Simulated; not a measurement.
# Simulated STM of 1T-MgF2 on Pd(111), part 2 of 4

Aim: Tersoff-Hamann images and vacuum spectra of 1T-MgF2 on Pd(111).

Plane-wave DFT, PBE-D3(BJ), built-in PAW (the session's first sound run).

So far, work function, upper face (eV): step 2 (relaxing the slab) 4.94.

**3. Band densities for the images**

This step: plane-wave DFT, PBE-D3(BJ), built-in PAW; Tersoff-Hamann images.

In the Tersoff-Hamann model the current follows the density of the states between the Fermi level and the bias, at the tip's place. That density is a faint tail, so the mesh is dense, empty bands are added and converged tightly, and narrow windows give the spectrum.

Contents of input.yaml:

```yaml
crystal:
  lattice:
    - [5.3693575035, 0.0, 0.0]
    - [-2.6846787517, 4.65, 0.0]
    - [0.0, 0.0, 27.8265320234]
  atoms:
    - { symbol: Pd, position: [0.0, 0.0, 0.3054638642] }
    - { symbol: Pd, position: [0.0, 0.5, 0.3054638642] }
    - { symbol: Pd, position: [0.5, 0.0, 0.3054638642] }
    - { symbol: Pd, position: [0.5, 0.5, 0.3054638642] }
    - { symbol: Pd, position: [0.3333333333, 0.1666666667, 0.3861743367] }
    - { symbol: Pd, position: [0.3333333333, 0.6666666667, 0.3861743367] }
    - { symbol: Pd, position: [0.8333333333, 0.1666666667, 0.3861743367] }
    - { symbol: Pd, position: [0.8333333333, 0.6666666667, 0.3861743367] }
    - { symbol: Pd, position: [0.1668303633, 0.3334552408, 0.4687235681] }
    - { symbol: Pd, position: [0.1666666667, 0.8333333333, 0.4686611643] }
    - { symbol: Pd, position: [0.6665447592, 0.3333751225, 0.4687235681] }
    - { symbol: Pd, position: [0.6666248775, 0.8331696367, 0.4687235681] }
    - { symbol: Pd, position: [0.0001239056, 9.70519e-05, 0.5517682662] }
    - { symbol: Pd, position: [-9.70519e-05, 0.5000268538, 0.5517682662] }
    - { symbol: Pd, position: [0.4999731462, -0.0001239056, 0.5517682662] }
    - { symbol: Pd, position: [0.5, 0.5, 0.5521432734] }
    - { symbol: F, position: [0.5, 0.5, 0.6566438468] }
    - { symbol: F, position: [0.8333333333, 0.1666666667, 0.6569208561] }
    - { symbol: F, position: [0.1666666667, 0.8333333333, 0.6569071293] }
    - { symbol: Mg, position: [0.4999921645, 0.1665796265, 0.6902175662] }
    - { symbol: Mg, position: [0.8334203735, 0.833412538, 0.6902175662] }
    - { symbol: Mg, position: [0.166587462, 0.5000078355, 0.6902175662] }
    - { symbol: F, position: [0.499983256, 0.8328873234, 0.7242023381] }
    - { symbol: F, position: [0.8329040674, 0.500016744, 0.7242023381] }
    - { symbol: F, position: [0.1671126766, 0.1670959326, 0.7242023381] }
kpoints:
  mp_grid: { grid: [12, 12, 1] }
hamiltonian:
  xc: pbe
  dispersion: d3bj
scf:
  occupations: { method: fermi_dirac, width: 0.05 }
  convergence: { dr2_threshold: 1.0e-09 }
  n_extra_bands: 46
efield:
  axis: 3
  dipole_correction: true
  ramp_position: 0.97
  ramp_width: 0.06
output:
  band_densities:
    - { e_range: [-0.3, 0] }
    - { e_range: [-1.0, 0] }
    - { e_range: [-2.0, 0] }
    - { e_range: [0, 0.3] }
    - { e_range: [0, 1.0] }
    - { e_range: [0, 2.0] }
    - { e_range: [-2.0, -1.8] }
    - { e_range: [-1.8, -1.6] }
    - { e_range: [-1.6, -1.4] }
    - { e_range: [-1.4, -1.2] }
    - { e_range: [-1.2, -1.0] }
    - { e_range: [-1.0, -0.8] }
    - { e_range: [-0.8, -0.6] }
    - { e_range: [-0.6, -0.4] }
    - { e_range: [-0.4, -0.2] }
    - { e_range: [-0.2, 0.0] }
    - { e_range: [0.0, 0.2] }
    - { e_range: [0.2, 0.4] }
    - { e_range: [0.4, 0.6] }
    - { e_range: [0.6, 0.8] }
    - { e_range: [0.8, 1.0] }
    - { e_range: [1.0, 1.2] }
    - { e_range: [1.2, 1.4] }
    - { e_range: [1.4, 1.6] }
    - { e_range: [1.6, 1.8] }
    - { e_range: [1.8, 2.0] }
  band_residual_tolerance: 0.0001
  dos: { projected: true, e_range: [-5, 4] }
  write_potential: true
  write_density: true
  volumetric_format: npy
basis:
  ecutwfc: "600 eV"
```

Launch:

```console
$ dft run input.yaml --threads 8 --pin off --max-ram 12288MiB --backend cpu --events-out ev --progress --plain --runs-dir out
```

Numbers of over 12 decimals in the logs are rounded to 6 here.

What it wrote:

```text
[...]
Crystal: 25 atoms, lattice volume = 694.759 Å³
Basis set: ecut = 600 eV, 23319 PW (Γ)
Bands: 226, of which v1, the nominal top of the filled ones, is band 180 counted from 1 (179 counted from 0)
Symmetry: 3 space group operations
[...]
k-points: 26 of 144 (time reversal used)
[...]
SCF iter   1: F=—  HF=-122207.068146 eV  |F-HF|=—  |Δ(HF+E_count)|=         —  Δρ=2.32e-2  dr2=5.70e1  ethr=1.77e-3  p=0.029 e·Å  D=7.62e-3 V/Å  ΔV_dip=-0.21 eV  dr2_dipole=1.97e1  V_vac-E_F(+/−)=4.51/4.72 eV  ⟨swp⟩=7.5  Hψ=26391  notcnv=0  defer=574
[...]
SCF iter  15: F=-122206.560868 eV  HF=-122206.560868 eV  |F-HF|=1.60e-10  |Δ(HF+E_count)|=  1.46e-11  Δρ=1.27e-7  dr2=1.92e-10  ethr=1.00e-12  p=0.046 e·Å  D=1.21e-2 V/Å  ΔV_dip=-0.34 eV  dr2_dipole=8.84e-15  V_vac-E_F(+/−)=4.96/5.29 eV  ⟨swp⟩=3.2  Hψ=13141  notcnv=0
SCF 1 converged in 15 iterations: F = -122206.560868 eV  dr2 = 1.92e-10
[...]
WARN: The input density's exchange-correlation potential varies sharply where the density is thin. Do not read a vacuum level from v_tot or v_xc, or from such a field of the output density. On a cell that repeats whose density bears no net charge and no dipole along the vacuum's axis use v_es (v_loc + v_h of the components); under efield.dipole_correction with no amplitude use v_es + v_field, which holds any external [...]
SCF converged after 15 iterations
Free energy (F): -122206.560868 eV
[...]
Internal energy: -122206.296647 eV  (E = F + TS)
E sigma→0 (E₀):  -122206.428757 eV
Entropy (-TS):   -0.264221 eV (-10.569 meV/atom)
Fermi energy:    5.068879 eV
Dipole field:    D = 0.012077 V/Å  (p = 0.046368 e·Å, saw-weighted, corrected)
Work function:   Φ+ = 4.9558 eV   Φ− = 5.2918 eV
[...]
--- Band table (eV; the first three rows and the last of 26) ---
  k-point 0: bands = [... 176 lower, 5.3150, 5.3924, 5.5061, 5.5061, 5.5063, 5.5416, 5.5416, 5.5459, ... 42 higher]
  k-point 1: bands = [... 176 lower, 5.2630, 5.3921, 5.3929, 5.4356, 5.4377, 5.4459, 5.4825, 5.6224, ... 42 higher]
  k-point 2: bands = [... 176 lower, 5.1242, 5.1688, 5.1690, 5.2731, 5.3147, 5.3161, 5.3168, 5.8730, ... 42 higher]
  k-point 25: bands = [... 176 lower, 4.8027, 4.8127, 4.8178, 4.8191, 4.9061, 4.9094, 4.9098, 5.0133, ... 42 higher]
--- Band densities, each state counted as filled ---
  window                                       electrons  max residual (eV)  cut levels
  e_range: [-0.3, 0]                           11.666667             2.5e-6           0
  e_range: [-1, 0]                             35.861111             2.5e-6           0
  e_range: [-2, 0]                             65.402778             2.5e-6           0
  e_range: [0, 0.3]                             6.500000             3.5e-5           0
  e_range: [0, 1]                               9.763889             4.3e-5           0
  e_range: [0, 2]                              14.069444             4.3e-5           0
  e_range: [-2, -1.8]                           5.013889             1.2e-6           0
  e_range: [-1.8, -1.6]                         6.944444             1.1e-6           0
  e_range: [-1.6, -1.4]                         6.097222             1.2e-6           0
  e_range: [-1.4, -1.2]                         5.958333             1.2e-6           0
  e_range: [-1.2, -1]                           5.527778             1.3e-6           0
  e_range: [-1, -0.8]                           6.805556             1.3e-6           0
  e_range: [-0.8, -0.6]                         7.291667             1.3e-6           0
  e_range: [-0.6, -0.4]                         5.125000             1.2e-6           0
  e_range: [-0.4, -0.2]                         8.194444             1.3e-6           0
  e_range: [-0.2, 0]                            8.444444             2.5e-6           0
  e_range: [0, 0.2]                             5.125000             3.3e-5           0
  e_range: [0.2, 0.4]                           2.305556             4.3e-5           0
  e_range: [0.4, 0.6]                           0.833333             3.5e-5           0
  e_range: [0.6, 0.8]                           1.000000             2.4e-5           0
  e_range: [0.8, 1]                             0.500000             3.7e-5           0
  e_range: [1, 1.2]                             0.930556             4.3e-5           0
  e_range: [1.2, 1.4]                           0.750000             1.9e-5           0
  e_range: [1.4, 1.6]                           1.250000             3.7e-5           0
  e_range: [1.6, 1.8]                           0.750000             4.1e-5           0
  e_range: [1.8, 2]                             0.625000             4.3e-5           0
```

Wall time 3.3 min (8 threads of Arm Neoverse V2, shared host); peak memory 10 GiB; 26 min of CPU time.

Numbers from this step:

```
energy at zero smearing        : -122206.4288 eV
work function, upper face      : 4.956 eV
work function, lower face      : 5.292 eV
dipole along the normal        : 0.04637 e·Å
decay constant at -0.3 V       : 1.167 Å⁻¹
decay constant at -1 V         : 1.204 Å⁻¹
decay constant at -2 V         : 1.229 Å⁻¹
decay constant at +0.3 V       : 1.175 Å⁻¹
decay constant at +1 V         : 1.053 Å⁻¹
decay constant at +2 V         : 0.9372 Å⁻¹
step between the vacuum levels : -0.3361 eV
```

Tip height over the top atom over a1 and a2. Constant current at the density 1.582e-08 e/Å^3, sample bias +0.3 V.

Ten even steps from '0' (3.482 Å) to '9' (3.529 Å):
```
45554322234567653211224
33332112356788754211123
22211113468998753210112
21111124679998642100111
21111135689987531000112
22111235788875421011223
43221235677654211123444
54322234555432111245565
64321123343211012457776
64211112221100124678987
53210011110000135799986
42100011100001246899975
32100111100001357899864
21112222210012357887643
11123444321112346665421
12345665421111244443211
23567876431111223321111
35789986421001112110012
46899986421001111000013
57899875310011111000124
67898754211122221100135
57777542112234432111235
55655322223456543211234
```
Columns: a1 from 0 to 0.978; rows upwards: a2 from 0 to 0.978.

Tip height over the top atom over a1 and a2. Constant current at the density 2.936e-06 e/Å^3, sample bias +2 V.

Ten even steps from '0' (3.494 Å) to '9' (3.509 Å):
```
45543211234667653311233
33321111346788764311123
22111012467998763211112
11100113679998753111111
21100124689997632111122
31111135788876421112333
33111235677764211123444
53211234666432111345666
64321233433210013467776
64311122221000024678987
63211111110000136799986
43111111100000247899976
32111111100001367899764
21112333110012367787643
11233444321112356666432
12356666431112345543211
23577776532111233321111
35789986531111222110012
46899976421111111100013
67999875321111211000124
67898763211123321101135
67777643212334433111235
56665321223466653211234
```
Columns: a1 from 0 to 0.978; rows upwards: a2 from 0 to 0.978.

Tip height over the top atom over a1 and a2. Constant current at the density 3.050e-08 e/Å^3, sample bias -0.3 V.

Ten even steps from '0' (3.487 Å) to '9' (3.520 Å):
```
45543211234566653211234
33321111346788764211123
22110012468999753211112
11000013579998753210111
11000124689997642111122
21100135689876432112232
32111235677764321223443
43211234566543212345665
54321233443321123467776
64211122322110134678986
53211112211001246799986
43110111110001357899975
32111222210012357899864
21112333321112467887643
11234454332123456665432
12356666432122344543211
23568876532112233321101
35789986532111222100012
46899986421011111000013
57999875321111211000024
67898753211122321100135
56776532112334432111235
55654321123456543211234
```
Columns: a1 from 0 to 0.978; rows upwards: a2 from 0 to 0.978.

Tip height over the top atom over a1 and a2. Constant current at the density 8.458e-08 e/Å^3, sample bias -1 V.

Values in Å, 12 rows by 16 columns, each cell a mean:
```
3.501 3.502 3.498 3.493 3.490 3.492 3.499 3.508 3.513 3.514 3.509 3.500 3.493 3.491 3.494 3.498
3.493 3.490 3.487 3.486 3.490 3.499 3.510 3.520 3.522 3.518 3.510 3.499 3.492 3.489 3.490 3.492
3.492 3.489 3.486 3.487 3.495 3.506 3.516 3.522 3.520 3.512 3.503 3.495 3.490 3.491 3.493 3.493
3.499 3.494 3.490 3.492 3.498 3.507 3.512 3.513 3.509 3.501 3.495 3.493 3.496 3.500 3.503 3.502
3.505 3.497 3.492 3.492 3.496 3.500 3.501 3.499 3.495 3.492 3.493 3.500 3.508 3.514 3.515 3.511
3.504 3.496 3.490 3.490 3.492 3.493 3.492 3.489 3.488 3.491 3.498 3.509 3.519 3.523 3.520 3.512
3.497 3.492 3.490 3.492 3.494 3.494 3.492 3.488 3.489 3.495 3.504 3.514 3.520 3.520 3.513 3.505
3.492 3.493 3.497 3.502 3.504 3.502 3.497 3.492 3.492 3.497 3.504 3.510 3.511 3.508 3.500 3.494
3.494 3.502 3.511 3.516 3.515 3.508 3.500 3.493 3.492 3.494 3.497 3.499 3.497 3.493 3.489 3.490
3.503 3.513 3.521 3.522 3.517 3.507 3.498 3.491 3.489 3.491 3.492 3.490 3.486 3.484 3.487 3.494
3.509 3.517 3.521 3.518 3.510 3.499 3.493 3.490 3.491 3.494 3.493 3.490 3.486 3.486 3.491 3.501
3.507 3.511 3.510 3.504 3.497 3.493 3.493 3.498 3.502 3.504 3.502 3.496 3.491 3.490 3.495 3.501
```
Columns: a1 from 0 to 0.978; rows upwards: a2 from 0 to 0.978.

Density over a1 and a2. Constant height 3.5 Å over the top atom, sample bias +1 V.

Ten even steps from '0' (3.85 × 1e-7 e/Å³) to '9' (4.01 × 1e-7 e/Å³):
```
45543222234567654222234
33322112346788764221123
22211112468999753211122
21100123679998753111112
21100124689997532111122
22111235788876421112233
43211235677754211123444
54222234555432111245665
64322223443211112467776
64211122221100124688987
53211111110000135799986
43111111100001247899975
32111121100001357899864
21112233210012357887643
22234444321112356665432
22345665432112344543221
23577876532111233322111
35789986431111222110012
46899986421111121100013
57999875321111221100124
67898754211122322111235
57777542222334433211235
55654322223456553222234
```
Columns: a1 from 0 to 0.978; rows upwards: a2 from 0 to 0.978.

Local density of states 4 A over the top atom against energy, zero at the Fermi level; values in e/(Å³ eV):

| energy (eV) | mean over the cell | over F (atom 23) | over Mg (atom 20) |
| --- | --- | --- | --- |
| -1.90 | 5.9e-9 | 6.2e-9 | 5.8e-9 |
| -1.70 | 1.8e-9 | 2.2e-9 | 1.7e-9 |
| -1.50 | 4.1e-9 | 4.5e-9 | 3.9e-9 |
| -1.30 | 6.9e-9 | 7.4e-9 | 6.6e-9 |
| -1.10 | 1.1e-8 | 1.1e-8 | 1.0e-8 |
| -0.90 | 1.8e-8 | 1.9e-8 | 1.8e-8 |
| -0.70 | 2.1e-8 | 2.2e-8 | 2.1e-8 |
| -0.50 | 2.5e-8 | 2.6e-8 | 2.5e-8 |
| -0.30 | 3.4e-8 | 3.4e-8 | 3.3e-8 |
| -0.10 | 2.8e-8 | 2.9e-8 | 2.8e-8 |
| 0.10 | 2.4e-8 | 2.5e-8 | 2.4e-8 |
| 0.30 | 4.6e-8 | 4.7e-8 | 4.5e-8 |
| 0.50 | 1.9e-7 | 1.9e-7 | 1.9e-7 |
| 0.70 | 9.7e-9 | 1.1e-8 | 9.3e-9 |
| 0.90 | 4.1e-7 | 4.2e-7 | 4.1e-7 |
| 1.10 | 1.2e-7 | 1.2e-7 | 1.2e-7 |
| 1.30 | 4.3e-7 | 4.4e-7 | 4.3e-7 |
| 1.50 | 1.0e-6 | 1.1e-6 | 1.0e-6 |
| 1.70 | 6.0e-7 | 6.1e-7 | 6.0e-7 |
| 1.90 | 2.9e-6 | 2.9e-6 | 2.9e-6 |

States from -1 to 0 eV. The planar mean of the window's density by height over the top atom:

| height over the top atom (Å) | planar mean of the window's density (e/Å³) |
| --- | --- |
| 1.50 | 8.3e-6 |
| 1.75 | 4.9e-6 |
| 2.00 | 2.8e-6 |
| 2.25 | 1.6e-6 |
| 2.50 | 9.1e-7 |
| 2.75 | 5.1e-7 |
| 3.00 | 2.8e-7 |
| 3.25 | 1.5e-7 |
| 3.50 | 8.5e-8 |
| 3.75 | 4.6e-8 |
| 4.00 | 2.5e-8 |
| 4.25 | 1.4e-8 |
| 4.50 | 7.6e-9 |
| 4.75 | 4.2e-9 |
| 5.00 | 2.3e-9 |
| 5.25 | 1.3e-9 |
| 5.50 | 7.0e-10 |
| 5.75 | 4.0e-10 |
| 6.00 | 2.3e-10 |
| 6.25 | 1.4e-10 |
| 6.50 | 9.6e-11 |

Projected DOS per atom over height of the atomic layer and energy from the Fermi level. Layers: Pd4 Pd4 Pd4 Pd4 F3 Mg3 F3 from below.

Ten even steps from '0' (0.00 states/eV) to '9' (2.50 states/eV), each cell a mean:
```
0000000
0000000
0000000
0000000
0000000
0000000
0000000
0000000
1001000
5775000
9889000
9669000
7557000
8569000
7457000
9888000
8778000
5775000
5565000
6566000
5875000
4983305
```
Columns: height of the atomic layer (Å) from 8.5 to 20.2 (not evenly spaced); rows upwards: energy from the Fermi level (eV) from -4.97 to 3.92.

Band density in the ca plane at fractional y = 0.500, with atoms of Pd and F and Mg within 0.2 Å of it.

Ten steps, logarithmic in the rise over the least value, from '0' (0.00 Å⁻³) to '9' (0.41 Å⁻³), each cell a mean:
```
97411221001121136999752100000000000000000000
75224443113443214777532000000000000000000000
32135665225665312343321000000000000000000000
21135675225765311222211000000000000000000000
53124554224554213565421000000000000000000000
86312322112332126888642000000000000000000000
98411111001111147999852002210000000000000000
97412221001121137999752001100000000000000000
75224443113443224777531000000000000000000000
32135665225665312343321000000000000000000000
21135675225765311222211000000000000000000000
53124554224554313565421000000000000000000000
86312322112332125888642100000000000000000000
98411110001111137999852100000000000000000000
```
Columns run along c (16.0 Å, from fractional 0.32 to 0.89 of the cell), rows up along a (5.4 Å). Atoms in or near the plane, at fractional coordinates: Pd at (0.55, 0.00), Pd at (0.55, 0.50), F at (0.66, 0.50), Mg at (0.69, 0.17), F at (0.72, 0.83).

Band density in the ca plane at fractional y = 0.500, with atoms of Pd and F and Mg within 0.2 Å of it.

Ten steps, logarithmic in the rise over the least value, from '0' (0.0 Å⁻³) to '9' (1.5 Å⁻³), each cell a mean:
```
97411111001111137999752100000000000000000000
75213433112333125777532100000000000000000000
32135554224554312333321000000000000000000000
21135664224665311222211000000000000000000000
54224443223454213555431000000000000000000000
86312222112222136888742000100000000000000000
98410111001110147999852002210000000000000000
97411211001111137999752002210000000000000000
75213443112333125777532000000000000000000000
32135554224554312343321000000000000000000000
21135664224665311222211000000000000000000000
53224443223454213555431000000000000000000000
86312222112222136888742100000000000000000000
98410110001110147999853100000000000000000000
```
Columns run along c (16.0 Å, from fractional 0.32 to 0.89 of the cell), rows up along a (5.4 Å). Atoms in or near the plane, at fractional coordinates: Pd at (0.55, 0.00), Pd at (0.55, 0.50), F at (0.66, 0.50), Mg at (0.69, 0.17), F at (0.72, 0.83).

Band density in the ca plane at fractional y = 0.500, with atoms of Pd and F and Mg within 0.2 Å of it.

Ten steps, logarithmic in the rise over the least value, from '0' (0.0 Å⁻³) to '9' (2.6 Å⁻³), each cell a mean:
```
97411221111221137999752100000000000000000000
75323443223443225777532000000000000000000000
32235654224555322344321000000000000000000000
22235654234565322233321000000000000000000000
54224443224554224565431000000000000000000000
86312332112332236888742001100000000000000000
97411111001211147999852002310000000000000000
97411221111221137999742002210000000000000000
75323443223443225777631000000000000000000000
33235654224555322344321000000000000000000000
22235654234565322233321000000000000000000000
54224543224554224565431000000000000000000000
86312232112332236888742100000000000000000000
97411111001111147999852100000000000000000000
```
Columns run along c (16.0 Å, from fractional 0.32 to 0.89 of the cell), rows up along a (5.4 Å). Atoms in or near the plane, at fractional coordinates: Pd at (0.55, 0.00), Pd at (0.55, 0.50), F at (0.66, 0.50), Mg at (0.69, 0.17), F at (0.72, 0.83).

By hand: a state at energy E under a flat barrier decays with κ = 0.512 √(barrier in eV) Å⁻¹. For the window at +0.3 V the mean barrier is 4.96 − (+0.15) = 4.81 eV, so κ = 1.12 Å⁻¹ for states at the zone centre; the fit gives 1.17 Å⁻¹. It is larger, as for states with momentum along the surface, which decay faster.

Over the biases and setpoints the corrugation runs from 0.015 to 0.048 Å.

[end of part 2 of 4]

[Logs are printed without paths, hosts, clocks, repeated set-up lines and the standing remarks that a program may print on its own settings, such as how far it seeks lower states.]

[Hosts, paths, dates, database ids (printed as entryN), source tags and the programs' standing remarks are cut or masked in the printed files.]
